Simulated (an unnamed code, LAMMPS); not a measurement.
# Glassy 96GeO2-4K2O (mol %) (81 atoms): cheaper and dearer calculations compared, part 2 of 3

One fixed geometry of glassy 96GeO2-4K2O (mol %) (81 atoms) is solved on a ladder of settings. A setting counts as converged where the r.m.s. difference of forces stays under 1 % of the r.m.s. force.

unnamed code; Kohn-Sham DFT, PBE, PAW (set soft_2), plane waves.

The cell: 26 Ge, 2 K and 53 O. The quench rate of 20 K/ps far exceeds what a furnace or splat quench reaches. The starting topology of bonds comes from the classical model. Only the Γ point is sampled in the main run, in a cell whose shortest periodic width is 11 Å.

So far. Step 4 (Cutoff 250 eV): Forces differ from the reference by 242 meV/Å r.m.s., 20 % of their size, far over a tolerance of 1 %; the energy by +1739 meV/atom, the pressure by +2.3 GPa and the gap by -0.12 eV. The setting is coarser than the default on purpose.

### 5. Own harder PAW set (930 eV)

The potentials are swapped, which tests an error that a higher cutoff doesn't remove. Both sets freeze the same number of core electrons. Besides, the cutoff goes from 420 to 930 eV.

This step: Kohn-Sham DFT, PBE, PAW (dft set), plane waves (unnamed code).

Input file input.yaml:

```yaml
crystal:
  lattice:
    - [10.88606, 0.0, 0.0]
    - [0.0, 10.88606, 0.0]
    - [0.0, 0.0, 10.88606]
  atoms:
    [... the 81 atom lines of step 3 ...]
kpoints:
  mp_grid: { grid: [1, 1, 1] }
hamiltonian:
  xc: pbe
  pseudopotentials: { kind: paw, source: dft }
scf:
  occupations: { method: gaussian, width: 0.05 }
output:
  forces: true
  stress: true
  populations: true
  dos:
    method: { smearing: { sigma: 0.15 } }
    de: 0.1
    projected: { site_lists: { Ge: [Ge], K: [K], O: [O] } }
  eigenvalues: true
```

Started as:

```sh
> dft run input.yaml --threads 4 --pin off --max-ram 8192MiB --backend cpu --events-out ev --progress --plain --runs-dir out
```

Numbers of over 12 decimals in the logs are rounded to 6 here.

Output:

```text
[...]
Crystal: 81 atoms, lattice volume = 1290.067 Å³
Basis set: ecut = 930 eV, 82951 PW (Γ), exchange–correlation on 250×250×250 points (8 copies of the dense FFT grid, shifted against one another)
Bands: 431, of which v1, the nominal top of the filled ones, is band 350 counted from 1 (349 counted from 0)
Symmetry: 1 space group operations
[...]
k-points: 1
[...]
SCF iter   1: F=—  HF=-144932.585836 eV  |F-HF|=—  |Δ(HF+E_count)|=         —  Δρ=7.65e-2  dr2=7.05e1  ethr=3.10e-3  ⟨swp⟩=8.0  Hψ=2365  notcnv=0  defer=66
[...]
SCF iter  12: F=—  HF=-144912.565180 eV  |F-HF|=—  |Δ(HF+E_count)|=   2.88e-8  Δρ=2.81e-6  dr2=1.03e-7  ethr=3.25e-10  ⟨swp⟩=3.0  Hψ=579  notcnv=0  defer=72
SCF iter  13: F=-144912.565181 eV  HF=-144912.565181 eV  |F-HF|=2.50e-9  |Δ(HF+E_count)|=   5.56e-8  Δρ=1.56e-6  dr2=2.89e-8  ethr=1.43e-11  ⟨swp⟩=18.0  Hψ=3649  notcnv=0
SCF 1 converged in 13 iterations: F = -144912.565181 eV  dr2 = 2.89e-8
[...]
SCF converged after 13 iterations
Free energy (F): -144912.565181 eV
[...]
Internal energy: -144912.565181 eV  (E = F + TS)
E sigma→0 (E₀):  -144912.565181 eV
Fermi energy:    5.318957 eV
[...]
Σ components = -144912.565181   (vs F -144912.565181, Δ=0.00e0)
--- Forces (eV/Å), atoms counted from 1 ---
  atom   1  Ge     0.59742067     0.56448418    -1.13311475
  atom   2  Ge     0.22728382     1.34307740    -0.06536417
  atom   3  Ge     0.05420370    -0.98824002    -3.26575432
  atom   4  Ge    -1.29878692     0.30251096     0.50017610
[...]
atom  81  O     -1.78376806    -0.67462413    -0.00206412
  max |Σ_I F_I| component: 2.41e-5 eV/Å
--- Stress (GPa, compression-positive) ---
        8.684858       0.296886       0.379183
        0.296886       5.603899      -0.252205
        0.379183      -0.252205       4.917543
  P = ⅓ Tr σ = 6.4021 GPa (64.021 kbar)
--- Band table (eV) ---
[...]
--- Löwdin populations: 81 sites ---
  site symbol       q [e]
     0     Ge     12.3051
     1     Ge     12.3228
     2     Ge     12.3448
[...]
80      O      6.7735
  spilling = 0.005708 (of n_electrons = 700.000000)
```

Wall time 1.8 min (4 threads of Arm Neoverse V1, shared host); peak memory 5.6 GiB; 6.8 min of CPU time.

Keys that differ from the reference: hamiltonian.pseudopotentials.kind = "paw" and hamiltonian.pseudopotentials.source = "dft".

Forces differ from the reference by 11 meV/Å r.m.s., 0.92 % of their size; the pressure by -0.28 GPa and the gap by +0.0066 eV. It took 1.8 min and 13 cycles; the reference's time can't be set against it, since the two runs asked for unlike analyses.

### 6. Cutoff 600 eV

The basis is enlarged, to see how much basis error the reference still holds. It goes from 420 to 600 eV.

This step: Kohn-Sham DFT, PBE, PAW (set soft_2), plane waves (unnamed code).

Edit input.yaml of step 5 so:

```diff
@@ -11,3 +11,2 @@
   xc: pbe
-  pseudopotentials: { kind: paw, source: dft }
 scf:
@@ -23 +22,3 @@
   eigenvalues: true
+basis:
+  ecutwfc: "600 eV"
```

Output:

```text
[...]
Crystal: 81 atoms, lattice volume = 1290.067 Å³
Basis set: ecut = 600 eV, 43003 PW (Γ), exchange–correlation on 180×180×180 points (8 copies of the dense FFT grid, shifted against one another)
Bands: 431, of which v1, the nominal top of the filled ones, is band 350 counted from 1 (349 counted from 0)
Symmetry: 1 space group operations
[...]
k-points: 1
[...]
SCF iter   1: F=—  HF=-144802.972541 eV  |F-HF|=—  |Δ(HF+E_count)|=         —  Δρ=3.18e-3  dr2=1.58e-1  ethr=1.77e-3  ⟨swp⟩=6.0  Hψ=1830  notcnv=0  defer=22
[...]
SCF iter   9: F=—  HF=-144802.947496 eV  |F-HF|=—  |Δ(HF+E_count)|=   2.75e-7  Δρ=2.86e-6  dr2=1.04e-7  ethr=1.43e-11  ⟨swp⟩=11.0  Hψ=2038  notcnv=0
SCF iter  10: F=-144802.947496 eV  HF=-144802.947496 eV  |F-HF|=4.34e-9  |Δ(HF+E_count)|=   2.56e-8  Δρ=9.95e-7  dr2=1.27e-8  ethr=1.43e-11  ⟨swp⟩=4.0  Hψ=1132  notcnv=0
SCF 1 converged in 10 iterations: F = -144802.947496 eV  dr2 = 1.27e-8
[...]
SCF converged after 10 iterations
Free energy (F): -144802.947496 eV
[...]
Internal energy: -144802.947496 eV  (E = F + TS)
E sigma→0 (E₀):  -144802.947496 eV
Fermi energy:    4.691788 eV
[...]
Σ components = -144802.947496   (vs F -144802.947496, Δ=0.00e0)
--- Forces (eV/Å), atoms counted from 1 ---
  atom   1  Ge     0.60429555     0.56679363    -1.12582411
  atom   2  Ge     0.22405030     1.34200573    -0.05587602
  atom   3  Ge     0.05572641    -0.97525714    -3.24499763
  atom   4  Ge    -1.28981304     0.30289165     0.49264551
[...]
atom  81  O     -1.80106718    -0.67711569    -0.00151901
  max |Σ_I F_I| component: 2.26e-5 eV/Å
--- Stress (GPa, compression-positive) ---
        8.918426       0.292237       0.383269
        0.292238       5.860769      -0.253999
        0.383269      -0.253999       5.161832
  P = ⅓ Tr σ = 6.6470 GPa (66.470 kbar)
--- Band table (eV) ---
[...]
--- Löwdin populations: 81 sites ---
  site symbol       q [e]
     0     Ge     12.3408
     1     Ge     12.3578
     2     Ge     12.3777
[...]
80      O      6.7645
  spilling = 0.005147 (of n_electrons = 700.000000)
```

Run time: 42 s. Hardware: 4 threads; peak memory 2.8 GiB; 2.7 min of CPU time.

Forces differ from the reference by 1.7 meV/Å r.m.s., 0.15 % of their size, well within a tolerance of 1 %; the energy by -4.9 meV/atom and the pressure by -0.030 GPa.

### 7. Functional r2SCAN (500 eV)

The meta-GGA r2SCAN uses the kinetic energy density as well as the density and its gradient. Besides, the cutoff goes from 420 to 500 eV.

This step: Kohn-Sham DFT, r2SCAN, PAW (set soft_2), plane waves (unnamed code).

input.yaml, the sections that differ from step 6:

```yaml
hamiltonian:
  xc: r2scan
output:
  forces: true
  stress: true
  populations: true
  dos:
    method: { smearing: { sigma: 0.08 } }
    de: 0.1
    projected: { site_lists: { Ge: [Ge], K: [K], O: [O] } }
  eigenvalues: true
# crystal, kpoints, scf: as in step 6
# basis: removed
```

Output:

```text
[...]
Crystal: 81 atoms, lattice volume = 1290.067 Å³
Basis set: ecut = 500 eV, 32675 PW (Γ), exchange–correlation on 320×320×320 points (64 copies of the dense FFT grid, shifted against one another)
Bands: 431, of which v1, the nominal top of the filled ones, is band 350 counted from 1 (349 counted from 0)
Symmetry: 1 space group operations
[...]
k-points: 1
[...]
SCF iter   1: F=—  HF=-145085.538405 eV  |F-HF|=—  |Δ(HF+E_count)|=         —  Δρ=9.38e-3  dr2=8.14e-1  dr2_τ=4.64e0  ethr=1.77e-3  ⟨swp⟩=6.0  Hψ=1696  notcnv=0  defer=16
[...]
SCF iter   9: F=—  HF=-145086.545523 eV  |F-HF|=—  |Δ(HF+E_count)|=   1.53e-6  Δρ=4.86e-6  dr2=2.54e-7  dr2_τ=3.28e-8  ethr=1.20e-10  ⟨swp⟩=2.0  Hψ=645  notcnv=0  defer=72
SCF iter  10: F=-145086.545523 eV  HF=-145086.545523 eV  |F-HF|=4.00e-8  |Δ(HF+E_count)|=   8.75e-8  Δρ=1.10e-6  dr2=1.76e-8  dr2_τ=1.44e-9  ethr=1.43e-11  ⟨swp⟩=12.0  Hψ=2311  notcnv=0
SCF 1 converged in 10 iterations: F = -145086.545523 eV  dr2 = 1.76e-8
[...]
SCF converged after 10 iterations
Free energy (F): -145086.545523 eV
[...]
Internal energy: -145086.545523 eV  (E = F + TS)
E sigma→0 (E₀):  -145086.545523 eV
Fermi energy:    4.608359 eV
[...]
Σ components = -145086.545523   (vs F -145086.545523, Δ=0.00e0)
--- Forces (eV/Å), atoms counted from 1 ---
  atom   1  Ge     0.57226775     0.49599339    -1.24723233
  atom   2  Ge     0.26072099     1.20746295    -0.14417888
  atom   3  Ge     0.11946697    -1.11092923    -3.56831769
  atom   4  Ge    -1.33555314     0.39296077     0.52257095
[...]
atom  81  O     -1.46424289    -0.61796076    -0.00909733
  max |Σ_I F_I| component: 4.94e-5 eV/Å
--- Stress (GPa, compression-positive) ---
        3.750797       0.326019       0.337566
        0.326019       0.188093      -0.234717
        0.337575      -0.234712      -0.244785
  P = ⅓ Tr σ = 1.2314 GPa (12.314 kbar)
--- Band table (eV) ---
[...]
--- Löwdin populations: 81 sites ---
  site symbol       q [e]
     0     Ge     12.2661
     1     Ge     12.2827
     2     Ge     12.3025
[...]
80      O      6.8001
  spilling = 0.005249 (of n_electrons = 700.000000)
```

Elapsed: 62 s, on 4 threads; peak memory 3.5 GiB; 3.9 min of CPU time.

Forces differ from the reference by 155 meV/Å r.m.s., 13 % of their size; the pressure by -5.4 GPa and the gap by +0.51 eV. It took 62 s and 10 cycles; the reference's time can't be set against it, since the two runs asked for unlike analyses.

### 8. Support functions low

With localised support functions most steps grow linearly with size, though the diagonalisation grows faster unless the density matrix is cut; this run measures error and cost at this size.

This step: Kohn-Sham DFT, PBE, PAW (set soft_2), localised support functions (low) (unnamed code).

input.yaml, the sections that differ from step 7:

```yaml
hamiltonian:
  xc: pbe
scf:
  occupations: { method: gaussian, width: 0.05 }
  eigensolver: { kind: { support_functions: { accuracy: low } } }
  max_iter: 150
output:
  forces: true
  stress: true
  populations: true
  dos:
    method: { smearing: { sigma: 0.1 } }
    de: 0.1
    projected: { site_lists: { Ge: [Ge], K: [K], O: [O] } }
  eigenvalues: true
# crystal, kpoints: as in step 7
```

Output:

```text
Warning: scf.eigensolver.kind.support_functions: disabling space-group detection — the functions' gradient is summed over unrotated k-points, so no spatial operation reduces the k-mesh or symmetrises the density; time reversal is kept, so that k and −k are solved as one point where they differ and the mesh holds both, and exact exchange and, on two spinor components, a DFT+U term hold to it where the run has them: [...]
settings of this run that can trade accuracy for cost: scf.eigensolver.kind.support_functions; scf.eigensolver.kind.support_functions.accuracy: low [...]
[...]
Crystal: 81 atoms, lattice volume = 1290.067 Å³
Basis set: ecut = 420 eV, 25269 PW (Γ), exchange–correlation on 150×150×150 points (8 copies of the dense FFT grid, shifted against one another)
Bands: 420, of which v1, the nominal top of the filled ones, is band 350 counted from 1 (349 counted from 0)
Symmetry: 1 space group operations
k-points: 1
[...]
SCF iter   1: F=—  HF=-144786.045229 eV  |F-HF|=—  |Δ(HF+E_count)|=         —  Δρ=1.04e-1  dr2=9.72e1  ethr=1.00e-1
[...]
SCF iter  13: F=—  HF=-144803.160654 eV  |F-HF|=—  |Δ(HF+E_count)|=   2.12e-3  Δρ=1.68e-5  dr2=5.83e-6  ethr=4.51e-9  κ⁻¹=4.5e-5(r=7)
SCF iter  14: F=-144803.164023 eV  HF=-144803.164027 eV  |F-HF|=3.03e-6  |Δ(HF+E_count)|=   3.37e-3  Δρ=1.77e-5  dr2=2.77e-6  ethr=8.32e-10
SCF 1 converged in 14 iterations: F = -144803.188847 eV  dr2 = 2.77e-6
[...]
output.dos: on the support functions the solved levels are converged up to 6.642 eV from the Fermi level, so that the curves end at 6.089 eV, below the run's highest bands: a larger scf.n_extra_bands or scf.max_iter (beside forces or a stress its default or more) can extend them
SCF converged after 14 iterations
Stability not checked: this state was not tested for a lower state beside it, because the mixer in use, unlike msr1, does not test its closes by its own steps (another_mixer; see scf.mixing.algorithm and scf.lower_state_search)
Free energy (F): -144803.188847 eV
[...]
Internal energy: -144803.188847 eV  (E = F + TS)
E sigma→0 (E₀):  -144803.188847 eV
Fermi energy:    4.691054 eV
[...]
Σ components = -144803.188847   (vs F -144803.188847, Δ=0.00e0)
--- Forces (eV/Å), atoms counted from 1 ---
  atom   1  Ge     0.60315443     0.56831629    -1.13036473
  atom   2  Ge     0.22515952     1.34643827    -0.05664885
  atom   3  Ge     0.05580062    -0.97710826    -3.24658976
  atom   4  Ge    -1.29608188     0.30421332     0.49225104
[...]
atom  81  O     -1.79449410    -0.67521233    -0.00157826
  max |Σ_I F_I| component: 1.50e-3 eV/Å
--- Stress (GPa, compression-positive) ---
        8.859946       0.293331       0.382502
        0.293331       5.795499      -0.253619
        0.382503      -0.253621       5.096605
  P = ⅓ Tr σ = 6.5840 GPa (65.840 kbar)
--- Band table (eV) ---
[...]
--- Löwdin populations: 81 sites ---
  site symbol       q [e]
     0     Ge     12.3407
     1     Ge     12.3576
     2     Ge     12.3776
[...]
80      O      6.7647
  spilling = 0.005139 (of n_electrons = 700.000000)
[...]
```

Wall time 2.6 min (4 threads); peak memory 2.9 GiB; 10 min of CPU time.

The program notes that the band table was not solved further than the SCF left it and it switched symmetry off.

Keys that differ from the reference: support_functions.accuracy = "low" and scf.max_iter = 150.

Forces differ from the reference by 4.3 meV/Å r.m.s., 0.37 % of their size, within a tolerance of 1 %; the energy by -7.9 meV/atom and the pressure by -0.093 GPa. It took 2.6 min and 14 cycles; the reference's time can't be set against it, since the two runs asked for unlike analyses.

### 9. K-mesh 2×2×2

A denser mesh tests the sampling of the Brillouin zone.

This step: Kohn-Sham DFT, PBE, PAW (set soft_2), plane waves (unnamed code).

input.yaml, the sections that differ from step 8:

```yaml
kpoints:
  mp_grid: { grid: [2, 2, 2] }
scf:
  occupations: { method: gaussian, width: 0.05 }
output:
  forces: true
  stress: true
  populations: intrinsic
  dos:
    method: { smearing: { sigma: 0.08 } }
    de: 0.1
    projected: { site_lists: { Ge: [Ge], K: [K], O: [O] } }
  eigenvalues: true
# crystal, hamiltonian: as in step 8
```

Output:

```text
[...]
Crystal: 81 atoms, lattice volume = 1290.067 Å³
Basis set: ecut = 420 eV, 25269 PW (Γ), exchange–correlation on 150×150×150 points (8 copies of the dense FFT grid, shifted against one another)
Bands: 431, of which v1, the nominal top of the filled ones, is band 350 counted from 1 (349 counted from 0)
Symmetry: 1 space group operations
[...]
k-points: 8
[...]
SCF iter   1: F=—  HF=-144802.789575 eV  |F-HF|=—  |Δ(HF+E_count)|=         —  Δρ=2.97e-3  dr2=1.49e-1  ethr=1.77e-3  ⟨swp⟩=6.0  Hψ=14659  notcnv=0  defer=158
[...]
SCF iter   8: F=—  HF=-144802.769167 eV  |F-HF|=—  |Δ(HF+E_count)|=   2.56e-6  Δρ=6.02e-6  dr2=5.02e-7  ethr=6.01e-10  ⟨swp⟩=2.0  Hψ=4615  notcnv=0  defer=601
SCF iter   9: F=-144802.769167 eV  HF=-144802.769167 eV  |F-HF|=4.71e-9  |Δ(HF+E_count)|=   2.53e-7  Δρ=2.65e-6  dr2=8.94e-8  ethr=1.43e-11  ⟨swp⟩=11.1  Hψ=16512  notcnv=0
SCF 1 converged in 9 iterations: F = -144802.769167 eV  dr2 = 8.94e-8
[...]
SCF converged after 9 iterations
Free energy (F): -144802.769167 eV
[...]
Internal energy: -144802.769167 eV  (E = F + TS)
E sigma→0 (E₀):  -144802.769167 eV
Fermi energy:    4.686463 eV
[...]
Σ components = -144802.769167   (vs F -144802.769167, Δ=0.00e0)
--- Forces (eV/Å), atoms counted from 1 ---
  atom   1  Ge     0.58848453     0.56262289    -1.13993917
  atom   2  Ge     0.22448390     1.33700227    -0.06595020
  atom   3  Ge     0.05373112    -0.96906194    -3.21493450
  atom   4  Ge    -1.27662124     0.30469611     0.50603744
[...]
atom  81  O     -1.80306476    -0.67969479    -0.01309773
  max |Σ_I F_I| component: 7.30e-5 eV/Å
--- Stress (GPa, compression-positive) ---
        8.947720       0.288159       0.377281
        0.288159       5.951429      -0.250843
        0.377281      -0.250842       5.225062
  P = ⅓ Tr σ = 6.7081 GPa (67.081 kbar)
--- Band table (eV; the first three rows and the last of 8) ---
[...]
--- intrinsic populations: 81 sites ---
  site symbol       q [e]
     0     Ge     12.3587
     1     Ge     12.3762
     2     Ge     12.3959
[...]
80      O      6.8226
  spilling = 0.000000 (of n_electrons = 700.000000)
```

It took 4.2 min on 4 threads; peak memory 6.2 GiB; 17 min of CPU time.

The program notes that it cut back its work space to fit the memory limit.

Forces differ from the reference by 11 meV/Å r.m.s., 0.92 % of their size, within a tolerance of 1 %; the energy by -2.7 meV/atom, the pressure by +0.031 GPa and the gap by +0.010 eV. It took 4.2 min and 9 cycles; the reference's time can't be set against it, since the two runs asked for unlike analyses.

### 10. The ladder side by side

Differences are against the plane-wave reference (Kohn-Sham DFT, PBE, PAW (set soft_2), plane waves), whose r.m.s. force component is 1.18 eV/Å. Energies are set beside the reference only for runs with its functional, potentials and electron count. The program adds a Pulay correction for the finite basis to its stress, so pressure follows the cutoff otherwise than in a code without one. Times are for 4 threads of Arm Neoverse V1, shared host. The reference's time includes ELF and grids, which some other runs skip.

```tsv
run	Δ force, r.m.s. (meV/Å)	share of r.m.s. force (%)	Δ energy (meV/atom)	Δ pressure (GPa)	Δ gap (eV)	cycles	time	host memory (GiB)
reference	-	-	-	-	-	9	32 s	1.8
cutoff 250 eV	242	20.5	1739	2.30	-0.115	10	14 s	1.1
own harder PAW set (930 eV)	10.8	0.915	-	-0.275	0.0066	13	1.8 min	5.6
cutoff 600 eV	1.73	0.146	-4.93	-0.0301	0.0012	10	42 s	2.8
functional r2SCAN (500 eV)	155	13.2	-	-5.45	0.514	10	62 s	3.5
support functions low	4.34	0.368	-7.91	-0.0931	0.001	14	2.6 min	2.9
k-mesh 2×2×2	10.9	0.919	-2.73	0.0309	0.0101	9	4.2 min	6.2
```

(Part 2 of 3 ends here.)

[Logs are printed without paths, hosts, clocks, repeated set-up lines and the standing remarks that a program may print on its own settings, such as how far it seeks lower states.]

[Hosts, paths, dates, database ids (printed as entryN), source tags and the programs' standing remarks are cut or masked in the printed files.]
